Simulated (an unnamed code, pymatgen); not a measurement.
## An unknown phase: cell and symmetry from its lines

A single-phase powder gives the lines below with Ag Kα (mean) X-rays, λ = 0.560885 Å. It contains Cl, Na and H.

The pattern is calculated, not measured: kinematic powder X-ray diffraction, neutral independent atoms without anomalous dispersion, Lorentz-polarisation factor of an unpolarised beam without monochromator (pymatgen; isotropic B of 1.09 Å² (Cl), 1.2 Å² (Na) and 1.61 Å² (H)). In this Laue class inequivalent planes fall at the same angle; a line is named by one strong member, which may differ between radiations. Listed are lines of intensity 1 or more between 0° and 25°.

```csv
2θ (°),d (Å),I
5.426,5.9246,28.5
8.761,3.6715,54.4
9.307,3.4569,99.1
10.865,2.9623,12.8
11.227,2.8669,4.8
12.477,2.5807,100.0
14.875,2.1665,67.5
15.327,2.1029,38.5
15.845,2.0347,10.3
17.289,1.8658,5.6
17.575,1.8357,13.7
18.457,1.7487,12.8
19.461,1.6593,22.7
20.109,1.6063,14.8
21.422,1.5090,11.8
21.785,1.4841,3.7
21.828,1.4812,5.2
22.882,1.4138,4.0
23.102,1.4006,9.8
24.584,1.3173,18.7
```

**Task.** Index the lines, give the cell and say what the absences tell of the space group.

The lines index on hexagonal axes, where 1/d² = 4(h² + hk + k²)/(3a²) + l²/c². Least squares over the listed lines gives 4/(3a²) = 0.071020 and 1/c² = 0.003165 Å⁻².

| 2θ (°) | 1/d² obs | hkl | 1/d² calc |
| --- | --- | --- | --- |
| 5.426 | 0.02849 | 003 | 0.02849 |
| 8.761 | 0.07418 | 101 | 0.07419 |
| 9.307 | 0.08369 | 012 | 0.08368 |
| 10.865 | 0.11396 | 006 | 0.11395 |
| 11.227 | 0.12166 | 104 | 0.12167 |
| 12.477 | 0.15014 | 015 | 0.15015 |
| 14.875 | 0.21305 | 110 | 0.21306 |
| 15.327 | 0.22612 | 107 | 0.22612 |
| 15.845 | 0.24156 | 113 | 0.24155 |
| 17.289 | 0.28724 | 021 | 0.28725 |
| 17.575 | 0.29675 | 202 | 0.29674 |
| 18.457 | 0.32702 | 116 | 0.32701 |
| 19.461 | 0.36321 | 205 | 0.36321 |
| 20.109 | 0.38755 | 1 0 10 | 0.38755 |
| 21.422 | 0.43920 | 027 | 0.43918 |
| 21.785 | 0.45403 | 0 1 11 | 0.45403 |
| 21.828 | 0.45580 | 0 0 12 | 0.45581 |
| 22.882 | 0.50028 | 211 | 0.50031 |
| 23.102 | 0.50982 | 122 | 0.50980 |
| 24.584 | 0.57629 | 125 | 0.57627 |

Cell: a = 4.3329 Å, c = 17.7742 Å; volume 289.0 Å³.

All indices obey -h+k+l=3n, so the lattice is rhombohedrally centred (R). The space group sets no further condition on zones or rows. Absences alone leave R3, R-3, R32, R3m and R-3m; intensities must choose among them.

The lines alone don't give the cell's content. In the model, 3 formula units of NaHCl2 fill the cell, 24.1 Å³ a site, density 1.64 g/cm³.

The structure behind the pattern is NaHCl2 in R-3m (no. 166):

| site | atom | x | y | z |
| --- | --- | --- | --- | --- |
| 6c | Cl | 2/3 | 1/3 | 0.9211 |
| 3a | Na | 0 | 0 | 0 |
| 3b | H | 2/3 | 1/3 | 5/6 |

The structure is made up (other elements in a known structure type) and was relaxed with DFT (PBE) in that symmetry; it need not be stable.

What the underlying runs cost (NaHCl2), all on 4 threads of Intel Xeon Platinum 8488C (Sapphire Rapids), shared host:

| program | run | level | atoms | k-mesh | cutoff | wall time |
| --- | --- | --- | --- | --- | --- | --- |
| pymatgen | X-ray powder pattern | – | – | – | – | 1.6 s |
| unnamed code | cell relaxation | PBE | 4 | 8×8×8 | 420 eV | 4.8 s |

[Logs are printed without paths, hosts, clocks, repeated set-up lines and the standing remarks that a program may print on its own settings, such as how far it seeks lower states.]

[A formula made up here can match a known compound.]
